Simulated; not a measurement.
## GaAs (honeycomb monolayer): band edges against the vacuum level

How far do hybrids and GW move each band edge of GaAs (honeycomb monolayer) on an absolute scale?

Method: density functionals and G0W0, plane waves, PAW, Coulomb interaction cut off across the vacuum.

## (1) Set-up

The cell holds 2 atoms: 1 Ga and 1 As. Its edges and angles: a = 4.043 Å, b = 4.043 Å, c = 24.400 Å, α = 90.0°, β = 90.0°, γ = 120.0°. Vacuum lies along c.

The structure was relaxed with PBE. The runs that relaxed it are not among those shown. The Coulomb interaction is cut off across the vacuum.

## (2) PBE, 6×6×1 mesh

The cheap functional maps the bands first; the places of the edges decide which points the dearer methods must see.

This step: DFT, PBE, plane waves, PAW; PAW set soft_1.

Input file input.yaml:

```yaml
crystal:
  lattice:
    - [4.0434596899, 0.0, 0.0]
    - [-2.021729845, 3.5017388106, 0.0]
    - [0.0, 0.0, 24.4]
  atoms:
    - { symbol: Ga, position: [0.3333333333, 0.6666666667, 0.4880720305] }
    - { symbol: As, position: [0.6666666667, 0.3333333333, 0.5119279695] }
  periodic: [true, true, false]
kpoints:
  mp_grid: { grid: [6, 6, 1] }
  band_path:
    path:
      - [0, 0, 0]
      - [0.5, 0, 0]
      - [0.3333333333333, 0.3333333333333, 0]
      - [0, 0, 0]
    npoints: 10
hamiltonian:
  xc: pbe
  pseudopotentials: { kind: paw, paw: { folder: soft_1 } }
scf:
  occupations: { method: fermi_dirac, width: 0.02 }
  n_extra_bands: 4
output:
  eigenvalues: true
  write_density: true
  write_potential: true
  elf: true
  volumetric_format: npy
```

On the command line:

```bash
$ dft run input.yaml --threads 4 --pin off --max-ram 17510MiB --backend cpu --events-out ev --progress --plain --runs-dir out
```

Numbers of over 12 decimals in the logs are rounded to 6 here.

Output:

```text
scf.n_extra_bands = 4 over 14 filled bands (N_el = 28.0): the run solves 18 bands
Engine: dft, aarch64-unknown-linux-gnu
Pseudopotentials: kind: paw
Pseudopotential: Ga, paw, valence charge 13, recommended cutoff 420 eV (normal), soft_1/Ga.paw
Pseudopotential: As, paw, valence charge 15, recommended cutoff 420 eV (normal), soft_1/As.paw
Functional definition: PBE
  parameter kappa = 0.804
  parameter beta = 0.066725
  exchange = pbe_x(kappa = kappa, mu = beta*pi^2/3)
  correlation = pbe_c(beta = beta)
Crystal: 2 atoms, lattice volume = 345.483 Å³
Basis set: ecut = 420 eV, 6789 PW (Γ)
Bands: 18, of which v1, the nominal top of the filled ones, is band 14 counted from 1 (13 counted from 0)
Symmetry: 6 space group operations
Space group: P3m1 (ITA 156), of the structure as read, at distance tolerance 7.0e-5 Å
k-points: 7 of 36 (time reversal used)
Non-local potential: Ga, projectors of the file, l = 0: 2, l = 1: 2, l = 2: 3, l = 3: 1
Non-local potential: As, projectors of the file, l = 0: 2, l = 1: 2, l = 2: 3, l = 3: 1
PAW form: soft (Blöchl's): semilocal exchange-correlation on the pseudo side does not see the compensation charge
PAW one-centre angular grid: Ga, 590 points (default); XC on 64 Gauss nodes
PAW one-centre angular grid: As, 590 points (default); XC on 64 Gauss nodes
Initial density: superposition of atomic densities (neutral atoms: chi_scale 0, normalization atom)
Initial wavefunctions: pseudopotential atomic-orbital guess
Functional: x = pbe(κ = 0.804, μ = 0.219515), c = pbe(β = 0.066725)
SCF iter   1: F=—  HF=-8639.341110 eV  |F-HF|=—  |Δ(HF+E_count)|=         —  Δρ=1.44e-2  dr2=1.22e0  ethr=3.10e-3  ⟨swp⟩=9.4  Hψ=839  notcnv=0
preconditioner: auto → Resta (q_TF=auto, 1.795 Å⁻¹)  ε∞=1.4  [insulator: Δε(μ)=1.228 eV  Ē_g=14.256 eV  σ=0.020 eV  W_gap=1.00  n_scr=18 (ndim 8)  ℏωp=8.5 eV  f_vac=0.789  D(μ)=0.00/eV (n_scr^D=0)  ε∞_Penn≈1.4  vacuum switching on, ρ_ref=1.5e-2 e/Å³]
SCF iter   2: F=—  HF=-8639.139821 eV  |F-HF|=—  |Δ(HF+E_count)|=   2.01e-1  Δρ=7.63e-3  dr2=5.01e-1  ethr=3.10e-3  ⟨swp⟩=4.6  Hψ=320  notcnv=0
SCF iter   3: F=—  HF=-8639.068646 eV  |F-HF|=—  |Δ(HF+E_count)|=   7.12e-2  Δρ=4.48e-3  dr2=1.23e-1  ethr=1.79e-3  ⟨swp⟩=4.1  Hψ=392  notcnv=0
SCF iter   4: F=—  HF=-8639.053764 eV  |F-HF|=—  |Δ(HF+E_count)|=   1.49e-2  Δρ=1.99e-3  dr2=1.85e-2  ethr=4.40e-4  ⟨swp⟩=3.4  Hψ=258  notcnv=0
SCF iter   5: F=—  HF=-8639.050138 eV  |F-HF|=—  |Δ(HF+E_count)|=   3.63e-3  Δρ=5.93e-4  dr2=9.76e-4  ethr=6.60e-5  ⟨swp⟩=3.4  Hψ=241  notcnv=0
SCF iter   6: F=—  HF=-8639.050259 eV  |F-HF|=—  |Δ(HF+E_count)|=   1.21e-4  Δρ=1.18e-4  dr2=2.69e-5  ethr=3.49e-6  ⟨swp⟩=3.1  Hψ=282  notcnv=0
SCF iter   7: F=—  HF=-8639.050279 eV  |F-HF|=—  |Δ(HF+E_count)|=   1.91e-5  Δρ=4.70e-5  dr2=4.23e-6  ethr=9.62e-8  ⟨swp⟩=2.0  Hψ=223  notcnv=0
SCF iter   8: F=—  HF=-8639.050282 eV  |F-HF|=—  |Δ(HF+E_count)|=   3.37e-6  Δρ=7.91e-6  dr2=1.62e-7  ethr=1.51e-8  ⟨swp⟩=2.7  Hψ=198  notcnv=0
SCF iter   9: F=-8639.050282 eV  HF=-8639.050282 eV  |F-HF|=1.86e-8  |Δ(HF+E_count)|=   4.51e-8  Δρ=1.98e-6  dr2=1.14e-8  ethr=3.57e-10  ⟨swp⟩=8.6  Hψ=636  notcnv=0
SCF 1 converged in 9 iterations: F = -8639.050282 eV  dr2 = 1.14e-8
[...]
NSCF: frozen V_eff on 31 k-points
WARN: The output density's exchange-correlation potential varies sharply where the density is thin. Do not read a vacuum level from v_tot or v_xc, or from such a field of the output density. On a cell that repeats whose density bears no net charge and no dipole along the vacuum's axis use v_es (v_loc + v_h of the components); under efield.dipole_correction with no amplitude use v_es + v_field, which holds any externa [...]
SCF converged after 9 iterations
Free energy (F): -8639.050282 eV
Harris-Foulkes:  -8639.050282 eV  (|F-HF|=1.86e-8)
Internal energy: -8639.050282 eV  (E = F + TS)
E sigma→0 (E₀):  -8639.050282 eV
Fermi energy:    -4.609995 eV
--- Per-component energies (eV) ---
  E_band       = -668.097660
  E_kinetic    = 207.257155
  E_local      = -30884.700082  (includes V_loc(G=0)·N_el)
  E_nonlocal   = -487.876321
  E_hartree    = 15569.974723
  E_xc         = -132.546274
  E_vxc        = -127.920792  (∫ρ·V_xc dr)
  E_paw        = -4002.442606  (= ΣΔE_a)
  E_vpaw       = -514.800933  (= ΣTr[D̂ρ^β])
  E_aug_tail   = -0.000215  (compensation charges beyond the density's cutoff)
  E_ewald      = 11091.283338
  E_smearing   = -0.000000  (= −TS)
  E_closure    = -0.000000  (closes the sum)
  Σ components = -8639.050282   (vs F -8639.050282, Δ=0.00e0)
--- Band table (eV; the first three rows and the last of 7) ---
  k-point 0: bands = [... 10 lower, -16.2669, -7.6551, -5.2973, -5.2973, -4.0555, -1.7758 (-1.7758°), -0.2220, -0.1556]
  k-point 1: bands = [... 10 lower, -16.0136, -8.1129, -6.6628, -5.7498, -2.6767, -1.5716 (-1.5716°), -0.2182, 0.1213]
  k-point 2: bands = [... 10 lower, -15.3527, -10.0414, -6.4218, -6.2425, -2.9235, -1.9825, 0.2693, 1.1022]
  k-point 6: bands = [... 10 lower, -14.6042, -11.0866, -8.2996, -5.1784, -3.3600, 0.2690, 1.3041, 1.9688]
  ° read free of the cell's end (the report's vacuum.weakly_bound_levels)
```

The job ended after 3.4 s (4 threads of Arm Neoverse V1, shared host; peak memory 0.55 GiB).

Numbers from this step:

```
filled bands                    : 14
gap                             : 1.123 eV
valence top at                  : K
conduction bottom at            : Γ
least direct gap                : 1.242 eV
cell height                     : 24.4 Å
thickness between outer atoms   : 0.5821 Å
ionisation potential (top face) : 5.556 eV
electron affinity (top face)    : 4.433 eV
```

The gap is indirect, with the least direct gap 0.12 eV higher.

Table of planar mean of the electrostatic potential energy by height above the sheet's middle:

height above the sheet's middle (Å), planar mean of the electrostatic potential energy (eV) and a bar from the least value:
```
     -7.0      -0.38 ###########################
     -6.5      -0.38 ###########################
     -6.0      -0.38 ###########################
     -5.5      -0.38 ###########################
     -5.0      -0.38 ###########################
     -4.5      -0.38 ###########################
     -4.0      -0.38 ###########################
     -3.5      -0.38 ###########################
     -3.0      -0.40 ###########################
     -2.5      -0.47 ###########################
     -2.0      -0.71 ##########################
     -1.5      -1.59 #######################
     -1.0      -4.30 ############
     -0.5      -5.47 ########
      0.0      -7.00 ##
      0.5      -7.58 
      1.0      -4.93 ##########
      1.5      -1.02 #########################
      2.0       0.02 #############################
      2.5       0.29 ##############################
      3.0       0.36 ##############################
      3.5       0.37 ##############################
      4.0       0.38 ##############################
      4.5       0.38 ##############################
      5.0       0.38 ##############################
      5.5       0.38 ##############################
      6.0       0.38 ##############################
      6.5       0.38 ##############################
      7.0       0.38 ##############################
```

## (3) HSE06, 3×3×1 mesh

The screened hybrid is the usual rung above semilocal functionals: a quarter of exact exchange, cut off beyond a few ångström.

This step: DFT, HSE06, plane waves, PAW; PAW set soft_1.

input.yaml, the sections that differ from step 2:

```yaml
kpoints:
  mp_grid: { grid: [3, 3, 1] }
  band_path:
    path: [[0.0, 0.0, 0.0], [0.5, 0.0, 0.0], [0.3333333333, 0.3333333333, 0.0]]
    npoints: 1
hamiltonian:
  xc: hse06
  pseudopotentials: { kind: paw, paw: { folder: soft_1 } }
scf:
  occupations: { method: fixed }
  n_extra_bands: 4
  convergence: { dr2_threshold: 1.0e-10 }
# crystal, output: as in step 2
```

Output:

```text
[...]
davidson cushion auto → on  (no smearing: the cushion is to keep the highest requested band from converging to the state above it; pin scf.eigensolver.cushion to override)
Crystal: 2 atoms, lattice volume = 345.483 Å³
Basis set: ecut = 420 eV, 6789 PW (Γ)
Bands: 18, of which v1, the nominal top of the filled ones, is band 14 counted from 1 (13 counted from 0)
[... 1 set-up line left out ...]
[...]
k-points: 3 of 9 (time reversal used)
[...]
iter 1 solved again at ethr=4.83e-3 eV; its pass at ethr=1.00e-1 eV (dr2=1.35e0 eV) is discarded
[...]
SCF iter   6: F=-8638.738969 eV  HF=-8638.738953 eV  |F-HF|=1.59e-5  |Δ(HF+E_count)|=   1.34e-4  Δρ=1.90e-4  dr2=5.80e-5  ethr=3.16e-6  ⟨swp⟩=3.3  Hψ=149  notcnv=0
SCF 1 stopped early in 6 iterations: F = -8638.738969 eV  dr2 = 5.80e-5
[...]
SCF 3 converged in 9 iterations: F = -8640.389100 eV  dr2 = 4.28e-11
hybrid outer 2: dexx = +1.969e-6 eV, tail = 5.39e-8 eV, Δε = 3.18e-3 eV (about 1.14e-4 eV left of the loop's levels)
NSCF: frozen V_eff on 3 k-points
[...]
hybrid SCF converged: 2 outer / 15 inner (+6 warm-up), last move |dexx| = 1.97e-6 eV, tail = 5.39e-8 eV
Stability not checked: this state was not tested for a lower state beside it, because the functional holds exact exchange (a hybrid, or Hartree-Fock), whose exchange loop this test does not read (fock_operator; see scf.lower_state_search)
Free energy (F): -8640.389100 eV
Frozen-core exchange: fock
[...]
Internal energy: -8640.389100 eV  (E = F + TS)
E sigma→0 (E₀):  -8640.389100 eV
Fermi energy:    -5.506356 eV
[...]
--- Band table (eV) ---
  k-point 0: bands = [... 10 lower, -17.7021, -8.2009, -5.7308, -5.7308, -3.5235, -1.5897, -0.1935, 0.3198]
  k-point 1: bands = [... 10 lower, -16.6817, -10.7625, -6.9309, -6.6537, -2.5273, -1.6288, 0.4203, 1.1866]
  k-point 2: bands = [... 10 lower, -15.8425, -11.9401, -8.9150, -5.5064, -3.0626, 0.5375, 2.0309, 2.2865]
  the weakly bound empty levels are not read free of the cell's end (exact_exchange)
```

It took 22 s on 4 threads; peak memory 0.96 GiB; 76 s of CPU time.

This step gave:

```yaml
gap: 1.983 eV
valence_top_at: K
conduction_bottom_at: Γ
least_direct_gap: 2.207 eV
cell_height: 24.4 Å
thickness_between_outer_atoms: 0.5821 Å
ionisation_potential_top_face: 5.966 eV
electron_affinity_top_face: 3.983 eV
exact_exchange_fraction: 0.25
```

The gap stands +0.86 eV against PBE.

## (4) PBE0, 3×3×1 mesh

PBE0 differs from HSE06 by long-range exchange, so the pair shows what that tail is worth.

This step: DFT, PBE0, plane waves, PAW; PAW set soft_1.

input.yaml, the sections that differ from step 3:

```yaml
hamiltonian:
  xc: pbe0
  pseudopotentials: { kind: paw, paw: { folder: soft_1 } }
scf:
  occupations: { method: fixed }
  n_extra_bands: 4
output:
  eigenvalues: true
# crystal, kpoints: as in step 3
```

Output:

```text
[...]
Crystal: 2 atoms, lattice volume = 345.483 Å³
Basis set: ecut = 420 eV, 6789 PW (Γ)
Bands: 18, of which v1, the nominal top of the filled ones, is band 14 counted from 1 (13 counted from 0)
[... 1 set-up line left out ...]
[...]
k-points: 3 of 9 (time reversal used)
[...]
Internal energy: -8640.385493 eV  (E = F + TS)
E sigma→0 (E₀):  -8640.385493 eV
Fermi energy:    -5.860801 eV
[...]
--- Band table (eV) ---
  k-point 0: bands = [... 10 lower, -18.1366, -8.6261, -6.0967, -6.0967, -3.1819, -1.2761, -0.0822, 0.4657]
  k-point 1: bands = [... 10 lower, -17.1133, -11.1765, -7.3077, -7.0337, -2.1790, -1.2790, 0.6832, 1.3460]
  k-point 2: bands = [... 10 lower, -16.2711, -12.3682, -9.3041, -5.8608, -2.7278, 0.8878, 2.4095, 2.6142]
  the weakly bound empty levels are not read free of the cell's end (exact_exchange)
[key lines of the parts left out:]
Free energy (F): -8640.385493 eV
```

Elapsed: 21 s, on 4 threads; peak memory 0.97 GiB; 73 s of CPU time.

Numbers from this step:

```
gap                             : 2.679 eV
valence top at                  : K
conduction bottom at            : Γ
least direct gap                : 2.915 eV
ionisation potential (top face) : 6.322 eV
electron affinity (top face)    : 3.643 eV
```

The gap stands +1.56 eV against PBE.

## (5) G0W0@PBE, 124 bands, 6×6×1 mesh

G0W0 replaces the xc potential by the self-energy, built once from these orbitals. Only a window of levels is corrected, while the sums run over the empty bands that the input names. This step takes PAW set soft_1 files.

This step: G0W0 on PBE, plane waves, PAW; PAW set soft_1.

Input file input.yaml:

```yaml
crystal:
  lattice:
    - [4.0434596899, 0.0, 0.0]
    - [-2.021729845, 3.5017388106, 0.0]
    - [0.0, 0.0, 24.4]
  atoms:
    - { symbol: Ga, position: [0.3333333333, 0.6666666667, 0.4880720305] }
    - { symbol: As, position: [0.6666666667, 0.3333333333, 0.5119279695] }
  periodic: [true, true, false]
kpoints:
  mp_grid: { grid: [6, 6, 1] }
hamiltonian:
  xc: pbe
  pseudopotentials: { kind: paw, paw: { folder: soft_1 } }
scf:
  occupations: { method: fixed }
gw:
  n_empty_bands: 110
  ecut_chi: 27.0
  qp_bands: [v2, c2]
  qp_kpoints: band_edges
  screening: { model: contour_deformation }
```

Output:

```text
[...]
Crystal: 2 atoms, lattice volume = 345.483 Å³
Basis set: ecut = 420 eV, 6789 PW (Γ)
Bands: 18, of which v1, the nominal top of the filled ones, is band 14 counted from 1 (13 counted from 0)
[... 1 set-up line left out ...]
[...]
k-points: 7 of 36 (time reversal used)
[...]
1    16     -1.5716    -4.6347    -2.8641    -7.9063  0.6991    -1.1468    -1.1641  root
[...]
6    13     -8.2996   -15.1014     2.8490   -12.0496  0.6087    -8.5067    -8.5023  root
     6    14     -5.1784   -14.1140     1.5853   -12.3656  0.6695    -5.3434    -5.3415  root
     6    15     -3.3600    -6.7682    -2.9427   -10.2643  0.6834    -2.7790    -2.8065  root
     6    16      0.2690    -3.8286    -3.2965    -7.3596  0.7082     0.5067     0.5035  root
[key lines of the parts left out:]
SCF converged after 9 iterations
Free energy (F): -8639.050282 eV
Fermi energy:    -5.178384 eV
```

Elapsed: 21 s, on 4 threads; peak memory 1.1 GiB; 79 s of CPU time.

This step gave:

```yaml
bands_summed: 124
plane_waves_in_the_screening_matrix: 111
g0w0_gap_on_the_mesh: 2.133 eV
k_of_the_valence_top: 0, 0, 0
k_of_the_conduction_bottom: 0, 0, 0
starting_gap_on_the_mesh: 1.123 eV
least_direct_g0w0_gap_on_the_computed_points: 2.133 eV
```

The gap on the mesh goes from 1.12 eV to 2.13 eV, a correction of +1.01 eV, though a band edge has moved to another state.

## (6) G0W0@PBE, 325 bands, 6×6×1 mesh

Bands and screening cutoff are moved together, since each hides the error of the other.

Edit input.yaml of step 5 so:

```diff
@@ -17,4 +17,4 @@
 gw:
-  n_empty_bands: 110
-  ecut_chi: 27.0
+  n_empty_bands: 311
+  ecut_chi: 54.0
   qp_bands: [v2, c2]
```

Output:

```text
[...]
Crystal: 2 atoms, lattice volume = 345.483 Å³
Basis set: ecut = 420 eV, 6789 PW (Γ)
Bands: 18, of which v1, the nominal top of the filled ones, is band 14 counted from 1 (13 counted from 0)
[... 1 set-up line left out ...]
[...]
k-points: 7 of 36 (time reversal used)
[...]
1    16     -1.5716    -4.6347    -3.0106    -7.9063  0.6986    -1.3046    -1.3108  root
[...]
6    13     -8.2996   -15.1014     2.6388   -12.0496  0.6166    -8.7367    -8.7126  root
     6    14     -5.1784   -14.1140     1.3447   -12.3656  0.6632    -5.5952    -5.5821  root
     6    15     -3.3600    -6.7682    -3.1553   -10.2643  0.6795    -3.0103    -3.0191  root
     6    16      0.2690    -3.8286    -3.4141    -7.3596  0.6940     0.3867     0.3859  root
[key lines of the parts left out:]
SCF converged after 9 iterations
Free energy (F): -8639.050282 eV
Fermi energy:    -5.178384 eV
```

It took 1.7 min on 4 threads; peak memory 2.9 GiB; 6.7 min of CPU time.

This step gave:

* bands summed: 325
* plane waves in the screening matrix: 335
* G0W0 gap on the mesh: 2.167 eV
* k of the valence top: 0.3333, 0.3333, 0
* k of the conduction bottom: 0, 0, 0
* starting gap on the mesh: 1.123 eV
* least direct G0W0 gap on the computed points: 2.244 eV

Against the run with 6×6×1 mesh, 110 empty bands, screening to 27 eV, PAW set soft_1 files, the gap moves by +0.03 eV.

## (7) G0W0@PBE, 683 bands, 6×6×1 mesh

Edit input.yaml of step 6 so:

```diff
@@ -16,5 +16,6 @@
   occupations: { method: fixed }
+  convergence: { dr2_threshold: 1.0e-10 }
 gw:
-  n_empty_bands: 311
-  ecut_chi: 54.0
+  n_empty_bands: 669
+  ecut_chi: 90.0
   qp_bands: [v2, c2]
```

Output:

```text
[...]
Crystal: 2 atoms, lattice volume = 345.483 Å³
Basis set: ecut = 420 eV, 6789 PW (Γ)
Bands: 18, of which v1, the nominal top of the filled ones, is band 14 counted from 1 (13 counted from 0)
[... 1 set-up line left out ...]
[...]
k-points: 7 of 36 (time reversal used)
[...]
1    16     -1.5716    -4.6347    -3.1041    -7.9062  0.6979    -1.4021    -1.4042  root
[...]
6    13     -8.2995   -15.1015     2.5070   -12.0496  0.6143    -8.8852    -8.8444  root
     6    14     -5.1784   -14.1140     1.1870   -12.3656  0.6613    -5.7683    -5.7398  root
     6    15     -3.3599    -6.7682    -3.2794   -10.2643  0.6792    -3.1398    -3.1432  root
     6    16      0.2691    -3.8286    -3.4634    -7.3596  0.6948     0.3370     0.3366  root
[key lines of the parts left out:]
SCF converged after 12 iterations
Free energy (F): -8639.050282 eV
Fermi energy:    -5.178375 eV
```

The job ended after 9.1 min (4 threads; peak memory 8 GiB).

This step gave:

* bands summed: 683
* plane waves in the screening matrix: 679
* G0W0 gap on the mesh: 2.132 eV
* k of the valence top: 0.3333, 0.3333, 0
* k of the conduction bottom: 0, 0, 0
* starting gap on the mesh: 1.123 eV
* least direct G0W0 gap on the computed points: 2.258 eV

Against the run with 6×6×1 mesh, 311 empty bands, screening to 54 eV, PAW set soft_1 files, the gap moves by −0.04 eV.

## (8) Edges on one scale

Energies in eV below the vacuum level of the top face. Times are wall times on 4 threads of Arm Neoverse V1, shared host, good to a factor of about two.

```csv
level,mesh,ionisation potential,electron affinity,difference,time
PBE,6×6×1,5.56,4.43,1.12,3.4 s
HSE06,3×3×1,5.97,3.98,1.98,22 s
PBE0,3×3×1,6.32,3.64,2.68,21 s
"G0W0@PBE, 124 bands",6×6×1,5.72,3.58,2.13,21 s
"G0W0@PBE, 325 bands",6×6×1,5.96,3.79,2.17,1.7 min
"G0W0@PBE, 683 bands",6×6×1,6.12,3.99,2.13,9.1 min
```

## (9) Outcome

| Property | Result |
| --- | --- |
| PBE | IP 5.56 eV, EA 4.43 eV |
| HSE06 | IP 5.97 eV, EA 3.98 eV |
| PBE0 | IP 6.32 eV, EA 3.64 eV |
| G0W0@PBE, 683 bands (short of the band limit) | IP 6.12 eV, EA 3.99 eV |
| estimated G0W0 limit | IP 6.26 eV, EA 4.16 eV |
| known limits | not at the basis limit; coarse mesh for a sheet; no spin-orbit coupling |

**Reading.** From 124 to 683 bands the ionisation potential grows by +0.40 eV while the gap changes by −0.001 eV. A line in one over the bands estimates limits of 6.26 eV and 4.16 eV; the pair below gives 6.11 eV for the first, so the estimate is still climbing and is likely low. Against PBE, G0W0 at that limit moves the valence edge by −0.70 eV and the conduction edge by +0.27 eV. The sheet has a dipole: the vacuum levels of its two faces differ (by 0.75 eV in one of the runs), so the bottom face's values shift. Absolute G0W0 levels, the valence edge above all, usually converge more slowly with bands than the gap, and all values hold for this one mesh. The mesh in the plane is coarse for a sheet; gap and any exciton binding can still move on denser ones. The many-body steps are scalar-relativistic: spin-orbit coupling is not in them.

[Paths, hosts, dates, memory and timing lines, banners, echoed tables and standing remarks are left out of the program output.]

[Logs are printed without paths, hosts, clocks, repeated set-up lines and the standing remarks that a program may print on its own settings, such as how far it seeks lower states.]

[Runs of the session that timed out or met a known fault of the program may be left out.]

[Cells called generated may have been cut or substituted from an entry of the Crystallography Open Database or the Materials Project.]

[Hosts, paths, dates, database ids (printed as entryN), source tags and the programs' standing remarks are cut or masked in the printed files.]
